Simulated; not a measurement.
# What RbPt (built on the sites of a database entry of LiPt) distorts into

Which phase does RbPt (built on the sites of a database entry of LiPt) fall into along its unstable mode, and how much energy does it gain?

Program: an electronic-structure code. Level of theory: DFT PBEsol, scalar-relativistic, plane waves, PAW. Results are calculated unless marked as measured.

The structure was built from a prototype and need not be the compound's stable phase.

**1. The starting structure**

Symmetry: P-6m2, No. 187, hexagonal system. The conventional cell has a = 3.042 Å, b = 3.042 Å, c = 5.426 Å, α = 90.00°, β = 90.00°, γ = 120.00°. Nearest to Rb lie 6 Rb at 3.04 Å and 6 Pt at 3.23 Å. Nearest to Pt lie 6 Pt at 3.04 Å and 6 Rb at 3.23 Å. Farther neighbours are not listed.

**2. Response at finite wavevector**

The cell comes from relaxations at this level that are not shown. Stability and thermal properties need the whole zone. Linear response on a 3×3×2 q mesh gives force constants as far as a supercell of that size would.

Contents of input.yaml:

```yaml
crystal:
  lattice:
    - [3.0415158778, 0.0, 0.0]
    - [-1.5207579389, 2.6340300162, 0.0]
    - [0.0, 0.0, 5.4261023102]
  atoms:
    - { symbol: Rb, position: [0.0, 0.0, 0.5] }
    - { symbol: Pt, position: [0.6666666667, 0.3333333333, 0.0] }
kpoints:
  mp_grid: { grid: [15, 15, 8] }
hamiltonian:
  xc: pbesol
scf:
  occupations: { method: methfessel_paxton, width: 0.2 }
output:
  eigenvalues: true
phonons:
  method: dfpt
  qmesh: [3, 3, 2]
  temperatures: { t_max: 1000, t_step: 50 }
  qpath:
    path:
      - [[0.0, 0.0, 0.0], [0.5, 0.0, 0.0], [0.33333333, 0.33333333, 0.0], [0.0, 0.0, 0.0], [0.0, 0.0, 0.5], [0.5, 0.0, 0.5], [0.33333333, 0.33333333, 0.5], [0.0, 0.0, 0.5]]
      - [[0.5, 0.0, 0.5], [0.5, 0.0, 0.0]]
      - [[0.33333333, 0.33333333, 0.5], [0.33333333, 0.33333333, 0.0]]
    npoints: 10
```

Started as:

```console
> dft run input.yaml --threads 8 --pin off --max-ram 14336MiB --backend cpu --events-out ev --progress --plain --runs-dir out
```

Numbers of over 12 decimals in the logs are rounded to 6 here.

What it wrote:

```text
Engine: dft, x86_64-unknown-linux-gnu
Pseudopotentials: kind: paw
Pseudopotential: Rb, paw, valence charge 9, recommended cutoff 420 eV (normal), Rb.paw
Pseudopotential: Pt, paw, valence charge 18, recommended cutoff 420 eV (normal), Pt.paw
Functional definition: PBEsol
  exchange = pbesol_x
  correlation = pbesol_c
Crystal: 2 atoms, lattice volume = 43.471 Å³
Basis set: ecut = 420 eV, 859 PW (Γ), exchange–correlation on 48×48×80 points (8 copies of the dense FFT grid, shifted against one another)
Bands: 18, of which v1, the nominal top of the filled ones, is band 14 counted from 1 (13 counted from 0)
Symmetry: 12 space group operations
k-points: 135 of 1800 (time reversal used)
Non-local potential: Rb, projectors of the file, l = 0: 3, l = 1: 2, l = 2: 2
Non-local potential: Pt, projectors of the file, l = 0: 3, l = 1: 2, l = 2: 2, l = 3: 1
PAW form: soft (Blöchl's): semilocal exchange-correlation on the pseudo side does not see the compensation charge
PAW frozen core: Rb, regenerated for the run's functional, and the local potential with it (the file was generated under x = pbe(κ = 0.804, μ = 0.219515), c = pbe(β = 0.066725))
PAW frozen core: Pt, regenerated for the run's functional, and the local potential with it (the file was generated under x = pbe(κ = 0.804, μ = 0.219515), c = pbe(β = 0.066725))
PAW one-centre angular grid: Rb, 110 points (default); XC on 64 Gauss nodes
PAW one-centre angular grid: Pt, 590 points (default); XC on 64 Gauss nodes
Initial density: superposition of atomic densities (neutral atoms: chi_scale 0, normalization atom), corrected by the library's trained network
Initial wavefunctions: pseudopotential atomic-orbital guess
Functional: x = pbesol(κ = 0.804, μ = 0.123457), c = pbesol(β = 0.046)
SCF iter   1: F=—  HF=-15599.773188 eV  |F-HF|=—  |Δ(HF+E_count)|=         —  Δρ=4.88e-3  dr2=5.23e-3  ethr=1.77e-3  ⟨swp⟩=5.6  Hψ=12660  notcnv=0
preconditioner: auto → Kerker (q_TF=auto, 2.520 Å⁻¹)  [metal: Δε(μ)=0.012 eV  Ē_g=10.036 eV  σ=0.200 eV  W_gap=0.05  n_scr=10 (ndim 8)  ℏωp=23.2 eV  f_vac=0.000  D(μ)=1.20/eV (n_scr^D=2)]
SCF iter   2: F=—  HF=-15599.773390 eV  |F-HF|=—  |Δ(HF+E_count)|=   2.02e-4  S|Δr|=    0.00e0  Δρ=2.79e-3  dr2=2.64e-3  ethr=1.94e-5  ⟨swp⟩=2.3  Hψ=4515  notcnv=0
SCF iter   3: F=—  HF=-15599.773023 eV  |F-HF|=—  |Δ(HF+E_count)|=   3.67e-4  S|Δr|=    0.00e0  Δρ=1.27e-3  dr2=8.24e-4  ethr=9.80e-6  ⟨swp⟩=2.1  Hψ=3511  notcnv=0
SCF iter   4: F=—  HF=-15599.772880 eV  |F-HF|=—  |Δ(HF+E_count)|=   1.43e-4  S|Δr|=    0.00e0  Δρ=3.74e-4  dr2=8.27e-5  ethr=3.05e-6  ⟨swp⟩=2.1  Hψ=3007  notcnv=0
SCF iter   5: F=—  HF=-15599.772874 eV  |F-HF|=—  |Δ(HF+E_count)|=   6.03e-6  S|Δr|=    0.00e0  Δρ=1.83e-4  dr2=4.21e-5  ethr=3.06e-7  ⟨swp⟩=2.0  Hψ=3114  notcnv=0
SCF iter   6: F=—  HF=-15599.772868 eV  |F-HF|=—  |Δ(HF+E_count)|=   5.52e-6  S|Δr|=    0.00e0  Δρ=9.43e-5  dr2=1.18e-5  ethr=1.56e-7  ⟨swp⟩=1.0  Hψ=2399  notcnv=0
SCF iter   7: F=—  HF=-15599.772866 eV  |F-HF|=—  |Δ(HF+E_count)|=   1.76e-6  S|Δr|=    0.00e0  Δρ=3.54e-5  dr2=1.85e-6  ethr=4.37e-8  ⟨swp⟩=1.0  Hψ=2404  notcnv=0
SCF iter   8: F=—  HF=-15599.772865 eV  |F-HF|=—  |Δ(HF+E_count)|=   1.27e-6  S|Δr|=    0.00e0  Δρ=8.93e-6  dr2=1.07e-7  ethr=6.85e-9  ⟨swp⟩=1.7  Hψ=2685  notcnv=0
SCF iter   9: F=—  HF=-15599.772865 eV  |F-HF|=—  |Δ(HF+E_count)|=   1.47e-8  S|Δr|=    0.00e0  Δρ=1.44e-6  dr2=7.44e-10  ethr=3.98e-10  ⟨swp⟩=2.2  Hψ=3289  notcnv=0
SCF iter  10: F=—  HF=-15599.772865 eV  |F-HF|=—  |Δ(HF+E_count)|=  5.00e-10  S|Δr|=    0.00e0  Δρ=3.23e-7  dr2=5.54e-11  ethr=2.75e-12  ⟨swp⟩=2.1  Hψ=3794  notcnv=0
SCF iter  11: F=-15599.772865 eV  HF=-15599.772865 eV  |F-HF|=3.64e-12  |Δ(HF+E_count)|=  3.64e-12  S|Δr|=    0.00e0  Δρ=8.24e-8  dr2=3.34e-12  ethr=1.00e-12  ⟨swp⟩=7.0  Hψ=11336  notcnv=0
SCF 1 converged in 11 iterations: F = -15599.772865 eV  dr2 = 3.34e-12
  greatest PAW one-centre occupation: 1.000 electrons in one spin orbital (limit 2), on the Pt atom at site 1 (counted from 0), in its partial waves of l = 0
phonons: the bands overlap, so this run is a metal and interpolates without the dipole-dipole term. If the crystal is really an insulator or semiconductor, its LO-TO splitting is missing
NSCF: frozen V_eff on 135 k-points
WARN: eigensolver did not converge in 4 slots of this pass, the one above among them; of largest residual over every band (k=25): 1 band(s) unlocked (lowest unlocked band 17, counted from 0; max residual 1.23e-5 eV among the unlocked bands, 1.23e-5 eV over every band); of lowest unlocked band (k=25): band 17
NSCF: frozen V_eff on 320 k-points
DFPT response loops at q = (0, 0, 0) (fractional): preconditioner auto → Kerker (q_TF=auto, 2.520 Å⁻¹) (partly filled bands, converged f_vac=0.000); β = 1.00, the filter's whole step (`scf.mixing.beta` (0.50) is not read by the response loops under this deck's `scf.mixing.preconditioner`; to damp them name `kerker` or `kerker_dos`, under which they read `scf.mixing.beta`, and type it under 1.00, their step now; both keys bind the ground state too); Broyden in place of MSR1
NSCF: frozen V_eff on 640 k-points
DFPT response loops at q = (0, 0, -0.5) (fractional): mixed as the last ones told, above
NSCF: frozen V_eff on 1200 k-points
DFPT response loops at q = (0, 0.333333, 0) (fractional): mixed as the last ones told, above
NSCF: frozen V_eff on 1200 k-points
DFPT response loops at q = (0, 0.333333, -0.5) (fractional): mixed as the last ones told, above
NSCF: frozen V_eff on 1200 k-points
DFPT response loops at q = (0.333333, 0.333333, 0) (fractional): mixed as the last ones told, above
NSCF: frozen V_eff on 1200 k-points
DFPT response loops at q = (0.333333, 0.333333, -0.5) (fractional): mixed as the last ones told, above
SCF converged after 11 iterations
Stability not checked: this state was not tested for a lower state beside it, because cold or Methfessel-Paxton smearing, or corrected tetrahedra, fill the levels in a way that the test cannot read (fill_not_monotonic; see scf.lower_state_search)
Free energy (F): -15599.772865 eV
Harris-Foulkes:  -15599.772865 eV  (|F-HF|=3.64e-12)
Internal energy: -15599.767923 eV  (E = F + TS)
E sigma→0 (E₀):  -15599.771630 eV
Entropy (-TS):   -0.004942 eV (-2.471 meV/atom)
Fermi energy:    13.993796 eV
--- Per-component energies (eV) ---
  E_band       = -288.623041
  E_kinetic    = 833.973322
  E_local      = -2730.870847  (includes V_loc(G=0)·N_el)
  E_nonlocal   = 379.262736
  E_hartree    = 999.532165
  E_xc         = -390.257817
  E_vxc        = -439.617320  (∫ρ·V_xc dr)
  E_paw        = -11886.241001  (= ΣΔE_a)
  E_vpaw       = -330.435418  (= ΣTr[D̂ρ^β])
  E_aug_tail   = 0.000183  (compensation charges beyond the density's cutoff)
  E_ewald      = -2805.577316
  E_core_change = 0.410652  (= ΣΔE_core)
  E_smearing   = -0.004942  (= −TS)
  E_closure    = 0.000000  (closes the sum)
  Σ components = -15599.772865   (vs F -15599.772865, Δ=0.00e0)
--- Band table (eV; the first three rows and the last of 135) ---
  k-point 0: bands = [... 10 lower, 11.7515, 11.7515, 12.9783, 12.9783, 15.9231, 16.8307, 19.7450, 19.7450]
  k-point 1: bands = [... 10 lower, 11.7484, 11.7484, 12.9785, 12.9785, 15.6502, 16.7118, 19.7707, 19.7707]
  k-point 2: bands = [... 10 lower, 11.7410, 11.7410, 12.9787, 12.9787, 14.8507, 16.5608, 19.8355, 19.8355]
  k-point 134: bands = [... 10 lower, 11.4124, 11.5349, 11.7112, 15.9784, 16.5352, 18.6569, 19.6492, 20.3659]
--- Phonons (Γ-DFPT): 4 representative perturbations + reference (Σ response iterations 12) ---
  ASR residual: 9.029e-5 → 0.000e0 eV/Å²; symmetrization residual: 3.561e-5 eV/Å²
  ASR residual per site (eV/Å²): 9.03e-5 2.26e-5
  Γ frequencies (cm⁻¹): 0.00 0.00 0.00 36.09 36.09 133.08
--- Phonons (arbitrary-q DFPT): 6 irreducible q on the 3×3×2 mesh ---
  q = [0.0000, 0.0000, 0.0000] (star 1, of the zone-centre solve; hermiticity 1.84e-5, symmetrization 2.29e-12): -0.00 -0.00 0.00 36.09 36.09 133.08
  q = [0.0000, 0.0000, -0.5000] (star 1, 4 solved perturbations in 910 linear systems a pass and spin channel, the states on 320 of 1800 k-point pairs; hermiticity 1.60e-12, symmetrization 1.68e-12): 19.62 19.62 32.02 32.02 93.13 121.29
  q = [0.0000, 0.3333, 0.0000] (star 6, 6 solved perturbations on 600 of 1800 k-point pairs; hermiticity 6.79e-6, symmetrization 1.28e-14): 19.98 23.71 37.60 94.58 113.27 180.72
  q = [0.0000, 0.3333, -0.5000] (star 6, 6 solved perturbations on 600 of 1800 k-point pairs; hermiticity 6.70e-6, symmetrization 4.00e-14): -44.62 29.95 91.91 93.33 96.87 180.88
  q = [0.3333, 0.3333, 0.0000] (star 2, 4 solved perturbations in 1660 linear systems a pass and spin channel, the states on 600 of 1800 k-point pairs; hermiticity 2.77e-6, symmetrization 1.43e-7): -26.02 -16.07 39.01 105.42 173.36 173.50
  q = [0.3333, 0.3333, -0.5000] (star 2, 4 solved perturbations in 1660 linear systems a pass and spin channel, the states on 600 of 1800 k-point pairs; hermiticity 9.91e-6, symmetrization 2.93e-10): -67.36 -20.82 79.65 98.33 172.45 176.40
  sum rule: each row above includes the acoustic sum rule's correction from the zone centre's row sums; it moved no ω² by more than (0.54 cm⁻¹)²
  mesh force constants: q→R imaginary residual 1.74e-16; ASR residual 9.029e-5 → 0.000e0 eV/Å²; symmetrization residual 6.217e-15 eV/Å²
  interpolated dispersion: 93 rows × 6 modes
  density of states and harmonic sums: on the 24×24×12 q-mesh, interpolated from the force constants of a 3×3×2 supercell (no non-analytic term)
  largest difference from the sums on the solved wave vectors: F 8.31e-3 eV, S 1.05e-5 and C_V 5.37e-6 eV/K
  zero-point energy: 0.028970 eV/cell   skipped modes (ω ≤ 0): 389, of them read as no rigid motion or as one in doubt: 386 (9.692e-1 modes/cell left out, lowest -67.36 cm⁻¹)   left out of the sums: 1.62e-1 of the cell's modes: C_V's classical limit lies that fraction below 3 k_B per atom; for a crystal, a wire or a layer, F and S can be off by more, and a phonons.interpolated_qmesh denser along its periods is the remedy for the sampling
```

Elapsed: 56 s, on 8 threads of Intel Xeon 6975P-C (Granite Rapids), shared host; peak memory 1.4 GiB; 6.9 min of CPU time.

Numbers from this step:

- volume per atom: 21.74 Å³
- gap on the k-mesh: 0 eV
- sum-rule residual before enforcement: 9.03e-5 eV/Å²
- lowest frequency on the path: -67.36 cm⁻¹
- point group: -6m2
- highest frequency on the path or at a solved wavevector: 207.6 cm⁻¹
- highest optical mode at the zone centre (no LO-TO term): 133.1 cm⁻¹
- lowest optical zone-centre mode: 36.09 cm⁻¹
- lowest mode on the q mesh (acoustic modes at Γ apart): -67.36 cm⁻¹

Frequencies (cm⁻¹) solved at each irreducible wavevector; negative means imaginary. Frequencies by wavevector, by row:

| q in reciprocal lattice units | star | mode 1 | mode 2 | mode 3 | mode 4 | mode 5 | mode 6 |
| --- | --- | --- | --- | --- | --- | --- | --- |
| 0 0 0 | 1 | 0 | 0 | 0 | 36.1 | 36.1 | 133.1 |
| 0 0 -0.5 | 1 | 19.6 | 19.6 | 32 | 32 | 93.1 | 121.3 |
| 0 0.3333 0 | 6 | 20 | 23.7 | 37.6 | 94.6 | 113.3 | 180.7 |
| 0 0.3333 -0.5 | 6 | -44.6 | 29.9 | 91.9 | 93.3 | 96.9 | 180.9 |
| 0.3333 0.3333 0 | 2 | -26 | -16.1 | 39 | 105.4 | 173.4 | 173.5 |
| 0.3333 0.3333 -0.5 | 2 | -67.4 | -20.8 | 79.7 | 98.3 | 172.4 | 176.4 |

Interpolated from a 3×3×2 q mesh. The phonon branches at the labelled points (cm⁻¹):

| point | branch 1 | branch 2 | branch 3 | branch 4 | branch 5 | branch 6 |
| --- | --- | --- | --- | --- | --- | --- |
| Γ | 0 | 0 | 0 | 36 | 36 | 133 |
| halfway | 23 | 23 | 32 | 80 | 120 | 149 |
| M | 9 | 20 | 40 | 106 | 107 | 208 |
| halfway | -18 | 12 | 40 | 106 | 133 | 198 |
| K | -26 | -16 | 39 | 105 | 173 | 174 |
| halfway | 16 | 27 | 35 | 98 | 116 | 159 |
| Γ | 0 | 0 | 0 | 36 | 36 | 133 |
| halfway | 13 | 13 | 34 | 34 | 60 | 130 |
| A | 20 | 20 | 32 | 32 | 93 | 121 |
| halfway | -28 | 30 | 78 | 95 | 102 | 149 |
| L | -60 | 27 | 85 | 100 | 104 | 208 |
| halfway | -63 | 11 | 82 | 97 | 134 | 199 |
| H | -67 | -21 | 80 | 98 | 172 | 176 |
| halfway | -36 | 28 | 88 | 98 | 104 | 160 |
| A | 20 | 20 | 32 | 32 | 93 | 121 |
| jump to L | -60 | 27 | 85 | 100 | 104 | 208 |
| halfway | -49 | 24 | 70 | 104 | 105 | 208 |
| M | 9 | 20 | 40 | 106 | 107 | 208 |
| jump to H | -67 | -21 | 80 | 98 | 172 | 176 |
| halfway | -56 | -24 | 68 | 102 | 173 | 175 |
| K | -26 | -16 | 39 | 105 | 173 | 174 |

The phonon branches as a text plot (rows in cm⁻¹):

```
    202 |      *****                     *****           ****
    190 |     *     *  **               *     *  **
    179 |            **  *                     **  *         ****
    167 |    *       *                 *       *             ***
    156 |           * *   *                   * *   *
    145 |              *                         *
    133 |***       *    *  * *****           *    *  *
    122 |   *     *       ***     *** *     *      *   **
    110 |    *************  *        **    *         **   ***   *
     99 |  *  **          *        **************** ** ****  ***
     87 |    *             *      *  * *******   **** *  *
     76 | * *                *   *            ***    * *  *  **
     64 |  *                *       * *               *    *   *
     53 | *                  ** *    *                 **
     41 |*   *************    **   **                   *   *   *
     30 |   *            ****   **** *******       ****  **
     19 |**********     * ****** ****       *     *    **  **
      7 |**     ** *   * *   ****    *       *
     -4 |         * *                            *    *
    -16 |          * ****             *       ***           **
    -27 |           ***                              *        ***
    -39 |                              *            *      *
    -50 |                               **         *           *
    -62 |                                 *********      **  **
         Γ       M   K         Γ   A       L   H        A|L M|H K
```

Symmetry leaves 6 wavevectors to solve. The lowest mode among them, the acoustic zeros apart, lies at q = (0.333, 0.333, -0.5) and is imaginary, 67.4i cm⁻¹, so the energy falls along it.

**3. The mode frozen in, largest atomic shift 0 Å**

The mode followed lies at q = (0, 0.333, -0.5) with frequency 44.6i cm⁻¹, one of the unstable modes though not the softest. At small amplitude the distorted cell has space group no. 38 by a symmetry search on the positions. The undistorted cell that holds it gives the zero of energy on the same k mesh.

System of this step: RbPt (built on the sites of a database entry of LiPt). Symmetry: P-6m2, No. 187, hexagonal system. Conventional cell: a = 3.042 Å, b = 3.042 Å, c = 5.426 Å, α = 90.00°, β = 90.00°, γ = 120.00°. Rb has 6 Rb at 3.04 Å and 6 Pt at 3.23 Å nearest. Nearest to Pt lie 6 Pt at 3.04 Å and 6 Rb at 3.23 Å. Farther neighbours are not listed.

Contents of input.yaml:

```yaml
crystal:
  lattice:
    - [3.0415158778, 0.0, 0.0]
    - [-1.520757939, 7.9020900486, 0.0]
    - [0.0, 0.0, 10.8522046204]
  atoms:
    - { symbol: Rb, position: [0.0, 0.0, 0.25] }
    - { symbol: Rb, position: [0.0, 0.0, 0.75] }
    - { symbol: Rb, position: [0.6666666667, 0.3333333333, 0.25] }
    - { symbol: Rb, position: [0.6666666667, 0.3333333333, 0.75] }
    - { symbol: Rb, position: [0.3333333333, 0.6666666667, 0.25] }
    - { symbol: Rb, position: [0.3333333333, 0.6666666667, 0.75] }
    - { symbol: Pt, position: [0.5555555556, 0.1111111111, 0.0] }
    - { symbol: Pt, position: [0.5555555556, 0.1111111111, 0.5] }
    - { symbol: Pt, position: [0.2222222222, 0.4444444444, 0.0] }
    - { symbol: Pt, position: [0.2222222222, 0.4444444444, 0.5] }
    - { symbol: Pt, position: [0.8888888889, 0.7777777778, 0.0] }
    - { symbol: Pt, position: [0.8888888889, 0.7777777778, 0.5] }
kpoints:
  mp_grid: { grid: [12, 12, 4] }
hamiltonian:
  xc: pbesol
scf:
  occupations: { method: methfessel_paxton, width: 0.2 }
output:
  forces: true
  stress: true
  eigenvalues: true
```

What it wrote:

```text
[...]
Crystal: 12 atoms, lattice volume = 260.825 Å³
Basis set: ecut = 420 eV, 5103 PW (Γ), exchange–correlation on 48×108×150 points (8 copies of the dense FFT grid, shifted against one another)
Bands: 98, of which v1, the nominal top of the filled ones, is band 81 counted from 1 (80 counted from 0)
Symmetry: 24 space group operations
[...]
k-point 0: bands = [... 77 lower, 12.9669, 12.9728, 12.9729, 13.2249, 13.3220, 13.3220, 13.3351, 13.3351, ... 13 higher]
  k-point 1: bands = [... 77 lower, 12.9670, 12.9730, 12.9731, 13.3243, 13.3243, 13.3336, 13.3336, 13.8444, ... 13 higher]
  k-point 2: bands = [... 77 lower, 12.9671, 12.9732, 12.9732, 13.3293, 13.3293, 13.3293, 13.3293, 14.8521, ... 13 higher]
  k-point 128: bands = [... 77 lower, 13.3000, 14.7340, 14.7340, 14.7340, 14.7340, 15.2574, 15.2574, 15.6776, ... 13 higher]
[key lines of the parts left out:]
SCF converged after 8 iterations
Free energy (F): -93598.652236 eV
Fermi energy:    14.012733 eV
P = ⅓ Tr σ = -0.0740 GPa (-0.740 kbar)
```

The job ended after 15 s (8 threads; peak memory 2.6 GiB).

Numbers from this step:

```
pressure                         : -0.07401 GPa
energy from the undistorted cell : 0 meV/atom
```

The run ends at a pressure of -0.07 GPa, with forces up to 0.0013 eV/Å.

**4. The mode frozen in, largest atomic shift 0.22 Å**

The atoms are moved along the unstable eigenvector, the largest shift by 0.22 Å, with the cell fixed.

Contents of input.yaml:

```yaml
crystal:
  lattice:
    - [3.0415158778, 0.0, 0.0]
    - [-1.520757939, 7.9020900486, 0.0]
    - [0.0, 0.0, 10.8522046204]
  atoms:
    - { symbol: Rb, position: [0.0, 0.0, 0.2651309206] }
    - { symbol: Rb, position: [0.0, 0.0, 0.7348690794] }
    - { symbol: Rb, position: [0.6666666667, 0.3333333333, 0.2484413934] }
    - { symbol: Rb, position: [0.6666666667, 0.3333333333, 0.7515586066] }
    - { symbol: Rb, position: [0.3333333333, 0.6666666667, 0.2364276295] }
    - { symbol: Rb, position: [0.3333333333, 0.6666666667, 0.7635723705] }
    - { symbol: Pt, position: [0.5477519494, 0.0955038989, 0.0] }
    - { symbol: Pt, position: [0.5633591617, 0.1267183234, 0.5] }
    - { symbol: Pt, position: [0.2161052386, 0.4322104773, 0.0] }
    - { symbol: Pt, position: [0.2283392058, 0.4566784116, 0.5] }
    - { symbol: Pt, position: [0.9028092567, 0.8056185134, 0.0] }
    - { symbol: Pt, position: [0.8749685211, 0.7499370421, 0.5] }
kpoints:
  mp_grid: { grid: [12, 12, 4] }
hamiltonian:
  xc: pbesol
scf:
  occupations: { method: methfessel_paxton, width: 0.2 }
output:
  forces: true
  stress: true
  eigenvalues: true
```

What it wrote:

```text
[...]
Crystal: 12 atoms, lattice volume = 260.825 Å³
Basis set: ecut = 420 eV, 5103 PW (Γ), exchange–correlation on 48×108×150 points (8 copies of the dense FFT grid, shifted against one another)
Bands: 98, of which v1, the nominal top of the filled ones, is band 81 counted from 1 (80 counted from 0)
Symmetry: 4 space group operations
[...]
k-point 0: bands = [... 77 lower, 12.9468, 12.9878, 12.9952, 13.0349, 13.0760, 13.2247, 13.7594, 13.7631, ... 13 higher]
  k-point 1: bands = [... 77 lower, 12.9508, 12.9873, 12.9949, 13.0361, 13.0768, 13.7597, 13.7633, 13.8341, ... 13 higher]
  k-point 2: bands = [... 77 lower, 12.9529, 12.9870, 12.9945, 13.0373, 13.0777, 13.7600, 13.7635, 14.8224, ... 13 higher]
  k-point 128: bands = [... 77 lower, 13.4304, 14.6825, 14.6832, 14.7567, 14.7585, 15.2203, 15.2336, 15.6070, ... 13 higher]
[key lines of the parts left out:]
SCF converged after 9 iterations
Free energy (F): -93598.723462 eV
Fermi energy:    14.042243 eV
P = ⅓ Tr σ = 1.1989 GPa (11.989 kbar)
```

Elapsed: 16 s, on 8 threads; peak memory 2.6 GiB; 2.1 min of CPU time.

Numbers from this step:

```yaml
pressure: 1.199 GPa
energy_from_the_undistorted_cell: -5.855 meV/atom
```

The energy, extrapolated to zero smearing, is -5.86 meV/atom against the undistorted cell.

The run ends at a pressure of 1.20 GPa, with forces up to 0.41 eV/Å.

(Continued in part 2 of 2.)

[Logs are printed without paths, hosts, clocks, repeated set-up lines and the standing remarks that a program may print on its own settings, such as how far it seeks lower states.]

[Hosts, paths, dates, database ids (printed as entryN), source tags and the programs' standing remarks are cut or masked in the printed files.]
